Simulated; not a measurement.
# Simulated STM of W(100)-(2x1)-Tl, hollow site, part 3 of 3

Aim: Tersoff-Hamann images and vacuum spectra of W(100)-(2x1)-Tl, hollow site.

Plane-wave DFT, LDA, built-in PAW (the session's first sound run).

So far, work function, upper face (eV): step 2 (relaxation) 4.62; step 3 (images and spectra) 4.64.

## Step 4: Another functional: hamiltonian.xc = "rpbe"

This step: plane-wave DFT, RPBE, built-in PAW; Tersoff-Hamann images, but for the change named below.

The geometry is kept and the functional is RPBE; other changes against the main runs: but for the change named below files.

File input.yaml:

```yaml
crystal:
  lattice:
    - [6.32, 0.0, 0.0]
    - [0.0, 3.16, 0.0]
    - [0.0, 0.0, 25.512965116]
  atoms:
    - { symbol: W, position: [0.0, 0.0, 0.3331639408] }
    - { symbol: W, position: [0.5, 0.0, 0.3331639408] }
    - { symbol: W, position: [0.25, 0.5, 0.3950932381] }
    - { symbol: W, position: [0.75, 0.5, 0.3950932381] }
    - { symbol: W, position: [0.0018614661, 0.0, 0.4552040549] }
    - { symbol: W, position: [0.4981385339, 0.0, 0.4552040549] }
    - { symbol: W, position: [0.25, 0.5, 0.518416178] }
    - { symbol: W, position: [0.75, 0.5, 0.5150336372] }
    - { symbol: W, position: [-0.0248046736, 0.0, 0.5743474297] }
    - { symbol: W, position: [0.5248046736, 0.0, 0.5743474297] }
    - { symbol: Tl, position: [0.25, 0.5, 0.6419658284] }
kpoints:
  mp_grid: { grid: [10, 20, 1] }
hamiltonian:
  xc: rpbe
scf:
  occupations: { method: fermi_dirac, width: 0.05 }
  convergence: { dr2_threshold: 1.0e-09 }
  n_extra_bands: 23
efield:
  axis: 3
  dipole_correction: true
  ramp_position: 0.97
  ramp_width: 0.06
output:
  band_densities: [{ e_range: [-0.5, 0] }, { e_range: [0, 0.5] }]
  write_potential: true
  write_density: true
  volumetric_format: npy
```

Command:

```console
$ dft run input.yaml --threads 4 --pin off --max-ram 6144MiB --backend cpu --events-out ev --progress --plain --runs-dir out
```

Numbers of over 12 decimals in the logs are rounded to 6 here.

The log of the run:

```text
[...]
Crystal: 11 atoms, lattice volume = 509.525 Å³
Basis set: ecut = 420 eV, 9979 PW (Γ)
Bands: 100, of which v1, the nominal top of the filled ones, is band 77 counted from 1 (76 counted from 0)
Symmetry: 4 space group operations
[...]
k-points: 66 of 200
[...]
SCF iter   1: F=—  HF=-115425.588266 eV  |F-HF|=—  |Δ(HF+E_count)|=         —  Δρ=5.51e-3  dr2=4.67e-1  ethr=1.77e-3  p=0.026 e·Å  D=9.22e-3 V/Å  ΔV_dip=-0.24 eV  dr2_dipole=7.24e-3  V_vac-E_F(+/−)=4.01/4.25 eV  ⟨swp⟩=9.0  Hψ=31000  notcnv=0  defer=274
[...]
SCF iter  12: F=-115425.536285 eV  HF=-115425.536285 eV  |F-HF|=2.91e-11  |Δ(HF+E_count)|=  7.86e-10  Δρ=1.85e-7  dr2=4.04e-10  ethr=1.00e-12  p=-0.008 e·Å  D=-2.84e-3 V/Å  ΔV_dip=0.07 eV  dr2_dipole=2.18e-12  V_vac-E_F(+/−)=4.17/4.10 eV  ⟨swp⟩=15.2  Hψ=22964  notcnv=0
SCF 1 converged in 12 iterations: F = -115425.536285 eV  dr2 = 4.04e-10
[...]
SCF converged after 12 iterations
Free energy (F): -115425.536285 eV
[...]
Internal energy: -115425.452010 eV  (E = F + TS)
E sigma→0 (E₀):  -115425.494148 eV
Entropy (-TS):   -0.084274 eV (-7.661 meV/atom)
Fermi energy:    5.022649 eV
Dipole field:    D = -0.002838 V/Å  (p = -0.007992 e·Å, saw-weighted, corrected)
Work function:   Φ+ = 4.1735 eV   Φ− = 4.1011 eV
[...]
--- Band table (eV; the first three rows and the last of 66) ---
  k-point 0: bands = [... 73 lower, 4.6540, 4.7427, 4.7815, 4.9734, 5.0371, 5.0984, 5.1971, 5.4560, ... 19 higher]
  k-point 1: bands = [... 73 lower, 4.5890, 4.6780, 4.8049, 4.9519, 5.0610, 5.1999, 5.2920, 5.5399, ... 19 higher]
  k-point 2: bands = [... 73 lower, 4.5305, 4.7125, 4.9389, 4.9952, 5.0626, 5.1193, 5.4275, 5.5698, ... 19 higher]
  k-point 65: bands = [... 73 lower, 4.4298, 4.6540, 4.6965, 4.8562, 5.7496, 5.7633, 5.9196, 6.3505, ... 19 higher]
--- Band densities, each state counted as filled ---
  window                                       electrons  max residual (eV)  cut levels
  e_range: [-0.5, 0]                            5.360000             3.7e-6           0
  e_range: [0, 0.5]                             4.000000             6.5e-5           0
```

Wall time 2.8 min (4 threads of Arm Neoverse V1, shared host); peak memory 3.6 GiB; 11 min of CPU time.

This step gave:

| Property | Result |
| --- | --- |
| energy at zero smearing | -115425.4941 eV |
| work function, upper face | 4.174 eV |
| work function, lower face | 4.101 eV |
| dipole along the normal | -0.007992 e·Å |
| decay constant at -0.5 V | 1.149 Å⁻¹ |
| decay constant at +0.5 V | 1.089 Å⁻¹ |
| step between the vacuum levels | 0.07241 eV |

Tip height over the top atom over a1 and a2. Constant current at the density 2.858e-04 e/Å^3, sample bias -0.5 V.

Values in Å, 12 rows by 16 columns, each cell a mean:
```
2.30 2.45 2.58 2.64 2.65 2.61 2.53 2.37 2.20 1.97 1.78 1.66 1.65 1.75 1.95 2.14
2.36 2.52 2.64 2.71 2.72 2.68 2.60 2.44 2.26 2.01 1.80 1.65 1.64 1.76 1.98 2.20
2.44 2.60 2.73 2.79 2.81 2.77 2.68 2.52 2.33 2.06 1.82 1.64 1.62 1.77 2.03 2.26
2.50 2.67 2.80 2.86 2.87 2.83 2.75 2.58 2.39 2.10 1.84 1.63 1.61 1.78 2.08 2.32
2.55 2.71 2.84 2.91 2.92 2.88 2.79 2.63 2.44 2.14 1.86 1.62 1.59 1.79 2.11 2.37
2.57 2.73 2.86 2.93 2.94 2.90 2.81 2.65 2.45 2.16 1.86 1.61 1.59 1.80 2.13 2.38
2.56 2.72 2.85 2.92 2.93 2.89 2.81 2.64 2.45 2.15 1.86 1.61 1.59 1.80 2.12 2.38
2.53 2.69 2.82 2.89 2.90 2.86 2.77 2.61 2.42 2.12 1.85 1.62 1.60 1.79 2.10 2.35
2.47 2.63 2.76 2.83 2.84 2.80 2.71 2.55 2.36 2.08 1.83 1.63 1.62 1.78 2.05 2.30
2.40 2.56 2.69 2.75 2.76 2.72 2.64 2.48 2.29 2.03 1.81 1.65 1.63 1.76 2.00 2.23
2.33 2.48 2.61 2.67 2.68 2.64 2.56 2.40 2.23 1.98 1.79 1.65 1.64 1.75 1.96 2.17
2.29 2.43 2.56 2.62 2.63 2.60 2.51 2.36 2.19 1.96 1.78 1.66 1.65 1.74 1.94 2.13
```
Columns: a1 from 0 to 0.978; rows upwards: a2 from 0 to 0.958.

The work function comes to 4.17 eV, -0.46 eV from the first level.

## Step 5: Another functional: hamiltonian.xc = "pbe"

This step: plane-wave DFT, PBE, built-in PAW; Tersoff-Hamann images, but for the change named below.

The geometry is kept and the functional is PBE; other changes against the main runs: but for the change named below files.

Edit input.yaml of step 4 so:

```diff
@@ -20,3 +20,3 @@
 hamiltonian:
-  xc: rpbe
+  xc: pbe
 scf:
```

The log of the run:

```text
[...]
Crystal: 11 atoms, lattice volume = 509.525 Å³
Basis set: ecut = 420 eV, 9979 PW (Γ)
Bands: 100, of which v1, the nominal top of the filled ones, is band 77 counted from 1 (76 counted from 0)
Symmetry: 4 space group operations
[...]
k-points: 66 of 200
[...]
SCF iter   1: F=—  HF=-115283.048334 eV  |F-HF|=—  |Δ(HF+E_count)|=         —  Δρ=5.50e-3  dr2=4.60e-1  ethr=1.77e-3  p=0.026 e·Å  D=9.22e-3 V/Å  ΔV_dip=-0.24 eV  dr2_dipole=6.48e-3  V_vac-E_F(+/−)=4.10/4.34 eV  ⟨swp⟩=9.0  Hψ=31061  notcnv=0  defer=279
[...]
SCF iter  12: F=-115282.996655 eV  HF=-115282.996655 eV  |F-HF|=2.47e-10  |Δ(HF+E_count)|=  2.18e-10  Δρ=1.28e-7  dr2=1.98e-10  ethr=1.00e-12  p=-0.007 e·Å  D=-2.38e-3 V/Å  ΔV_dip=0.06 eV  dr2_dipole=1.95e-12  V_vac-E_F(+/−)=4.32/4.25 eV  ⟨swp⟩=14.8  Hψ=21942  notcnv=0
SCF 1 converged in 12 iterations: F = -115282.996655 eV  dr2 = 1.98e-10
[...]
SCF converged after 12 iterations
Free energy (F): -115282.996655 eV
[...]
Internal energy: -115282.912178 eV  (E = F + TS)
E sigma→0 (E₀):  -115282.954416 eV
Entropy (-TS):   -0.084476 eV (-7.680 meV/atom)
Fermi energy:    4.895085 eV
Dipole field:    D = -0.002377 V/Å  (p = -0.006693 e·Å, saw-weighted, corrected)
Work function:   Φ+ = 4.3156 eV   Φ− = 4.2550 eV
[...]
--- Band table (eV; the first three rows and the last of 66) ---
  k-point 0: bands = [... 73 lower, 4.5316, 4.6116, 4.6379, 4.8472, 4.9110, 4.9721, 5.0662, 5.3305, ... 19 higher]
  k-point 1: bands = [... 73 lower, 4.4648, 4.5413, 4.6747, 4.8229, 4.9342, 5.0718, 5.1625, 5.4128, ... 19 higher]
  k-point 2: bands = [... 73 lower, 4.4031, 4.5834, 4.8171, 4.8592, 4.9369, 4.9956, 5.2982, 5.4391, ... 19 higher]
  k-point 65: bands = [... 73 lower, 4.3171, 4.5331, 4.5693, 4.7296, 5.6271, 5.6407, 5.7819, 6.2043, ... 19 higher]
--- Band densities, each state counted as filled ---
  window                                       electrons  max residual (eV)  cut levels
  e_range: [-0.5, 0]                            5.340000             4.1e-6           0
  e_range: [0, 0.5]                             4.040000             6.6e-5           0
```

It took 2.8 min on 4 threads; peak memory 3.6 GiB; 11 min of CPU time.

This step gave:

| Item | Value |
| --- | --- |
| energy at zero smearing | -115282.9544 eV |
| work function, upper face | 4.316 eV |
| work function, lower face | 4.255 eV |
| dipole along the normal | -0.006693 e·Å |
| decay constant at -0.5 V | 1.173 Å⁻¹ |
| decay constant at +0.5 V | 1.119 Å⁻¹ |
| step between the vacuum levels | 0.06064 eV |

Tip height over the top atom over a1 and a2. Constant current at the density 2.659e-04 e/Å^3, sample bias -0.5 V.

Ten even steps from '0' (1.59 Å) to '9' (2.93 Å):
```
55677777766543210001234
56677887776543210001234
56778888776543210001234
56778888876543210001235
56788888877653210001245
67788999887653210001245
67889999887654210001345
67889999987654210001345
67899999987654210001346
67899999988754310001346
67899999988754310001346
67899999988764310001346
67899999988754310001346
67899999988754310001346
67899999987654210001346
67889999987654210001345
67889999887654210001345
67788999887653210001245
56788888877653210001245
56778888876543210001235
56778888776543210001234
56677887776543210001234
55677777766543210001234
55677777766543210001234
```
Columns: a1 from 0 to 0.978; rows upwards: a2 from 0 to 0.958.

The work function comes to 4.32 eV, -0.32 eV from the first level.

## Step 6: A changed input

This step: plane-wave DFT, LDA, built-in PAW; Tersoff-Hamann images.

A run with a changed input: it repeats the earlier run that gave the images with kpoints.mp_grid.grid from [10, 20, 1] to [3, 5, 1]; its output block differs too.

Edit input.yaml of step 5 so:

```diff
@@ -18,5 +18,5 @@
 kpoints:
-  mp_grid: { grid: [10, 20, 1] }
+  mp_grid: { grid: [3, 5, 1] }
 hamiltonian:
-  xc: pbe
+  xc: lda
 scf:
```

The log of the run:

```text
[...]
Crystal: 11 atoms, lattice volume = 509.525 Å³
Basis set: ecut = 420 eV, 9979 PW (Γ)
Bands: 100, of which v1, the nominal top of the filled ones, is band 77 counted from 1 (76 counted from 0)
Symmetry: 4 space group operations
[...]
k-points: 6 of 15
[...]
SCF iter   1: F=—  HF=-112434.779719 eV  |F-HF|=—  |Δ(HF+E_count)|=         —  Δρ=6.51e-3  dr2=5.91e-1  ethr=1.77e-3  p=0.026 e·Å  D=9.22e-3 V/Å  ΔV_dip=-0.24 eV  dr2_dipole=1.11e-1  V_vac-E_F(+/−)=4.47/4.70 eV  ⟨swp⟩=9.3  Hψ=2865  notcnv=0  defer=26
[...]
SCF iter  12: F=-112434.691334 eV  HF=-112434.691334 eV  |F-HF|=4.37e-11  |Δ(HF+E_count)|=   1.54e-9  Δρ=1.11e-7  dr2=1.63e-10  ethr=1.00e-12  p=-0.016 e·Å  D=-5.51e-3 V/Å  ΔV_dip=0.14 eV  dr2_dipole=2.95e-11  V_vac-E_F(+/−)=4.65/4.51 eV  ⟨swp⟩=12.2  Hψ=2312  notcnv=0
SCF 1 converged in 12 iterations: F = -112434.691334 eV  dr2 = 1.63e-10
[...]
SCF converged after 12 iterations
Free energy (F): -112434.691334 eV
[...]
Internal energy: -112434.591519 eV  (E = F + TS)
E sigma→0 (E₀):  -112434.641427 eV
Entropy (-TS):   -0.099815 eV (-9.074 meV/atom)
Fermi energy:    4.574433 eV
Dipole field:    D = -0.005516 V/Å  (p = -0.015533 e·Å, saw-weighted, corrected)
Work function:   Φ+ = 4.6533 eV   Φ− = 4.5126 eV
[...]
--- Band table (eV; the first three rows and the last of 6) ---
  k-point 0: bands = [... 73 lower, 4.2292, 4.2647, 4.2860, 4.5198, 4.5882, 4.6375, 4.7162, 5.0107, ... 19 higher]
  k-point 1: bands = [... 73 lower, 3.9350, 4.1626, 4.3540, 4.7317, 4.9125, 4.9528, 4.9966, 5.4875, ... 19 higher]
  k-point 2: bands = [... 73 lower, 4.2936, 4.4867, 5.1448, 5.1819, 5.2789, 5.5125, 5.7536, 5.9409, ... 19 higher]
  k-point 5: bands = [... 73 lower, 3.8254, 4.4687, 4.5705, 4.6284, 4.8284, 5.3289, 5.4484, 5.6643, ... 19 higher]
--- Band densities, each state counted as filled ---
  window                                       electrons  max residual (eV)  cut levels
  e_range: [-0.5, 0]                            6.000000             3.6e-6           0
  e_range: [0, 0.5]                             4.266667             1.6e-5           0
```

It took 15 s on 4 threads; peak memory 1.3 GiB.

```csv
quantity,this run,earlier run,difference
"work function, upper face (eV)",4.653,4.637,0.016
"work function, lower face (eV)",4.513,4.544,-0.032
dipole along the normal (e·Å),-0.01553,-0.01028,-0.0052
decay constant at -0.5 V (Å⁻¹),1.235,1.224,0.011
decay constant at +0.5 V (Å⁻¹),1.187,1.167,0.020
```

What moves beyond 0.01 in its unit (for the dipole 0.5 % and 5e-5 e·Å): dipole along the normal (-0.00525 e·Å), work function, lower face (-0.0317 eV), decay constant at +0.5 V (+0.0204 Å⁻¹), work function, upper face (+0.0159 eV) and decay constant at -0.5 V (+0.0108 Å⁻¹).

The change shows in the results, which are not taken further.

## Step 7: A changed input

Another changed input: it repeats the earlier run that gave the images with basis.ecutwfc to 44.1 Ry and scf.mixing.preconditioner to ldos; its output block differs too.

Edit input.yaml of step 6 so:

```diff
@@ -18,3 +18,3 @@
 kpoints:
-  mp_grid: { grid: [3, 5, 1] }
+  mp_grid: { grid: [10, 20, 1] }
 hamiltonian:
@@ -25,2 +25,3 @@
   n_extra_bands: 23
+  mixing: { preconditioner: ldos }
 efield:
@@ -35 +36,3 @@
   volumetric_format: npy
+basis:
+  ecutwfc: "44.1 Ry"
```

The log of the run:

```text
[...]
Crystal: 11 atoms, lattice volume = 509.525 Å³
Basis set: ecut = 600.011067 eV, 16997 PW (Γ)
Bands: 100, of which v1, the nominal top of the filled ones, is band 77 counted from 1 (76 counted from 0)
Symmetry: 4 space group operations
[...]
k-points: 66 of 200
[...]
SCF iter   1: F=—  HF=-112434.900996 eV  |F-HF|=—  |Δ(HF+E_count)|=         —  Δρ=6.52e-3  dr2=5.13e-1  ethr=1.77e-3  p=0.026 e·Å  D=9.22e-3 V/Å  ΔV_dip=-0.24 eV  dr2_dipole=1.77e-2  V_vac-E_F(+/−)=4.47/4.71 eV  ⟨swp⟩=9.1  Hψ=31224  notcnv=0  defer=280
[...]
SCF iter  11: F=-112434.819466 eV  HF=-112434.819466 eV  |F-HF|=3.06e-10  |Δ(HF+E_count)|=  1.46e-11  Δρ=2.17e-7  dr2=6.59e-10  ethr=1.00e-12  p=-0.010 e·Å  D=-3.64e-3 V/Å  ΔV_dip=0.09 eV  dr2_dipole=2.18e-10  V_vac-E_F(+/−)=4.64/4.54 eV  ⟨swp⟩=15.1  Hψ=24511  notcnv=0
SCF 1 converged in 11 iterations: F = -112434.819466 eV  dr2 = 6.59e-10
[...]
SCF converged after 11 iterations
Free energy (F): -112434.819466 eV
[...]
Internal energy: -112434.734167 eV  (E = F + TS)
E sigma→0 (E₀):  -112434.776816 eV
Entropy (-TS):   -0.085299 eV (-7.754 meV/atom)
Fermi energy:    4.569126 eV
Dipole field:    D = -0.003653 V/Å  (p = -0.010287 e·Å, saw-weighted, corrected)
Work function:   Φ+ = 4.6375 eV   Φ− = 4.5442 eV
[...]
--- Band table (eV; the first three rows and the last of 66) ---
  k-point 0: bands = [... 73 lower, 4.2224, 4.2801, 4.3055, 4.5181, 4.5924, 4.6425, 4.7191, 5.0109, ... 19 higher]
  k-point 1: bands = [... 73 lower, 4.1433, 4.2133, 4.3434, 4.5041, 4.6062, 4.7431, 4.8303, 5.0796, ... 19 higher]
  k-point 2: bands = [... 73 lower, 4.0708, 4.2569, 4.5067, 4.5235, 4.6169, 4.6812, 4.9577, 5.1036, ... 19 higher]
  k-point 65: bands = [... 73 lower, 4.0413, 4.2246, 4.2381, 4.3987, 5.3126, 5.3260, 5.4283, 5.8463, ... 19 higher]
--- Band densities, each state counted as filled ---
  window                                       electrons  max residual (eV)  cut levels
  e_range: [-0.5, 0]                            5.380000             5.1e-6           0
  e_range: [0, 0.5]                             4.120000             5.8e-5           0
```

It took 4.5 min on 4 threads; peak memory 5.8 GiB; 18 min of CPU time.

Numbers from this step:

```yaml
energy_at_zero_smearing: -112434.7768 eV
work_function_upper_face: 4.637 eV
work_function_lower_face: 4.544 eV
dipole_along_the_normal: -0.01029 e·Å
decay_constant_at_minus_0p5_v: 1.224 Å⁻¹
decay_constant_at_plus_0p5_v: 1.166 Å⁻¹
step_between_the_vacuum_levels: 0.09321 eV
```

Tip height over the top atom over a1 and a2. Constant current at the density 2.594e-04 e/Å^3, sample bias -0.5 V.

Ten even steps from '_' (1.61 Å) to '@' (2.92 Å):
```
++++**################****++==--::....______....::--==
++++**######%%%%%%####****++==--::::..______....::--==
++****####%%%%%%%%######**++==--::::..______....::--==
++**####%%%%%%%%%%%%####**++++==--::..______....::--==
++**####%%%%%%%%%%%%%%##****++==--::..______....::--==
++**##%%%%%%%%@@%%%%%%####**++==--::..________..::--==
**####%%%%@@@@@@@@%%%%%%##**++==--::..________..::==++
**####%%%%@@@@@@@@@@%%%%##**++==--::..________..--==++
**##%%%%@@@@@@@@@@@@%%%%##****==--::..________..--==++
**##%%%%@@@@@@@@@@@@@@%%####**++--::..________::--==++
**##%%%%@@@@@@@@@@@@@@%%%%##**++--::..________::--==++
**##%%@@@@@@@@@@@@@@@@%%%%##**++--::..________::--==++
**##%%@@@@@@@@@@@@@@@@%%%%##**++==::..________::--==++
**##%%@@@@@@@@@@@@@@@@%%%%##**++==::..________::--==++
**##%%@@@@@@@@@@@@@@@@%%%%##**++--::..________::--==++
**##%%%%@@@@@@@@@@@@@@%%%%##**++--::..________::--==++
**##%%%%@@@@@@@@@@@@@@%%####**++--::..________::--==++
**##%%%%@@@@@@@@@@@@%%%%##****==--::..________..--==++
**####%%%%@@@@@@@@@@%%%%##**++==--::..________..--==++
**####%%%%@@@@@@@@%%%%%%##**++==--::..________..::==++
++**##%%%%%%%%@@%%%%%%####**++==--::..________..::--==
++**####%%%%%%%%%%%%%%##****++==--::..______....::--==
++**####%%%%%%%%%%%%####**++++==--::..______....::--==
++****####%%%%%%%%######**++==--::::..______....::--==
++++**######%%%%%%####****++==--::::..______....::--==
++++**################****++==--::....______....::--==
++++**################****++==--::....______....::--==
```
Columns: a1 from 0 to 0.963; rows upwards: a2 from 0 to 0.963.

```csv
quantity,this run,earlier run,difference
"work function, upper face (eV)",4.637,4.637,5.1e-6
"work function, lower face (eV)",4.544,4.544,-1.6e-5
dipole along the normal (e·Å),-0.01029,-0.01028,-2.6e-6
decay constant at -0.5 V (Å⁻¹),1.224,1.224,-3.0e-4
"corrugation at -0.5 V, setpoint from 2.5 Å (Å)",1.301,1.304,-0.0030
decay constant at +0.5 V (Å⁻¹),1.166,1.167,-3.2e-4
```

Nothing in the table moves by 0.01 in its unit (for the dipole 0.5 % and 5e-5 e·Å).

## Step 8: Summary of results

```
work function                                                         : 4.64 eV
filled states, sample bias -0.1 V, setpoint the mean density at 2.5 Å : corrugation 1.3 Å, highest over Tl
filled states, sample bias -0.1 V, setpoint the mean density at 4 Å   : corrugation 0.87 Å, highest over Tl
filled states, sample bias -0.5 V, setpoint the mean density at 2.5 Å : corrugation 1.3 Å, highest over Tl
filled states, sample bias -0.5 V, setpoint the mean density at 4 Å   : corrugation 0.88 Å, highest over Tl
filled states, sample bias -1 V, setpoint the mean density at 2.5 Å   : corrugation 1.1 Å, highest over Tl
filled states, sample bias -1 V, setpoint the mean density at 4 Å     : corrugation 0.69 Å, highest over Tl
empty states, sample bias +0.1 V, setpoint the mean density at 2.5 Å  : corrugation 1.2 Å, highest over Tl
empty states, sample bias +0.1 V, setpoint the mean density at 4 Å    : corrugation 0.80 Å, highest over Tl
empty states, sample bias +0.5 V, setpoint the mean density at 4 Å    : corrugation 0.95 Å, highest over Tl
empty states, sample bias +1 V, setpoint the mean density at 4 Å      : corrugation 1.0 Å, highest over Tl
```

In words: The bright spots lie over Tl in the filled states and over Tl in the empty states, with corrugations from 0.69 to 1.3 Å. Between 3 and 5 Å the density falls as exp(−2κz) with κ from 1.12 to 1.25 Å⁻¹, so the current drops by a factor of 9.3 to 12 per ångström. Windows of 0.1 eV or less hold few states of the mesh, so their images are sensitive to sampling. The Tersoff-Hamann model takes an s-wave tip and leaves out forces between tip and sample. Images nearer than 3 Å are at the edge of what it can describe. The in-plane cell was held at the value typed in, not relaxed. Spin-orbit coupling is left out, which matters for the bands of elements this heavy.

[Logs are printed without paths, hosts, clocks, repeated set-up lines and the standing remarks that a program may print on its own settings, such as how far it seeks lower states.]

[Hosts, paths, dates, database ids (printed as entryN), source tags and the programs' standing remarks are cut or masked in the printed files.]
